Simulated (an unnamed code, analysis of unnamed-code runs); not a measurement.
Entries from a set of simulations; values are calculated unless marked as measured.

**C (Fd-3m):V_C (0), patterns of moments**

The cell holds 63 atoms: 63 C. Its edges and angles: a = 7.121 Å, b = 7.121 Å, c = 7.121 Å, α = 90.0°, β = 90.0°, γ = 90.0°. It derives from C (space group Fd-3m). Nearest the centre at fractional (0.500, 0.500, 0.500): C38 at 1.65 Å, C23 at 1.68 Å, C16 at 1.68 Å, C60 at 1.68 Å, C34 at 2.49 Å, C51 at 2.49 Å, C44 at 2.49 Å, C28 at 2.50 Å.

- method: plane-wave PAW DFT, r2SCAN; single point of a defect supercell from a chosen pattern of moments, total moment held (and 1 further level or step)
- program: the unnamed code and analysis of the unnamed code runs 0.2.0
- settings of one run: cutoff 500 eV, 1×1×1 k-mesh, smearing width 0.01 eV, host energy dense -251.556 eV/atom, host miss at planned k 0.0976322 eV/atom, planned k 1x1x1 Gamma-centred, pattern (0, 0, 1, -1), neighbours (37, 22, 15, 59), cell from the host's, relaxed in a run of its own
- cost: 8 runs, 2.6 min in all on 4 threads of Arm Neoverse V1, shared host (the runs of this entry)
- notes: The run is spin-polarised, with a total moment of 0.00 μB a cell (absolute 2.06). One k-point samples the zone, so gaps and level spacings can miss the band edges. The program’s warnings: stability check not made. Keep in mind: sampling at the zone centre alone can move energies of charged and open-shell states by tenths of an eV or more in cells of this size; the images are only 7.1 Å apart; r2SCAN makes the gap too small and tends to spread out bound carriers; force components of up to 0.79 eV/Å remain in a run at the final settings.
- lowest total moment (r2SCAN): 2 μB
- next total moment (r2SCAN): 0 μB, 0.020 eV higher

Under r2SCAN the 8 starts end in 4 distinct energies; a total of 2 μB lies lowest, 0.020 eV under 0 μB. A zero total with opposed moments is a broken-symmetry state, not a pure singlet. In the lowest state the spheres of these neighbours hold 0.82 of the 2 μB, so most of the spin lies outside them or farther off.

[Hosts, paths, dates, database ids (printed as entryN), source tags and the programs' standing remarks are cut or masked in the printed files.]
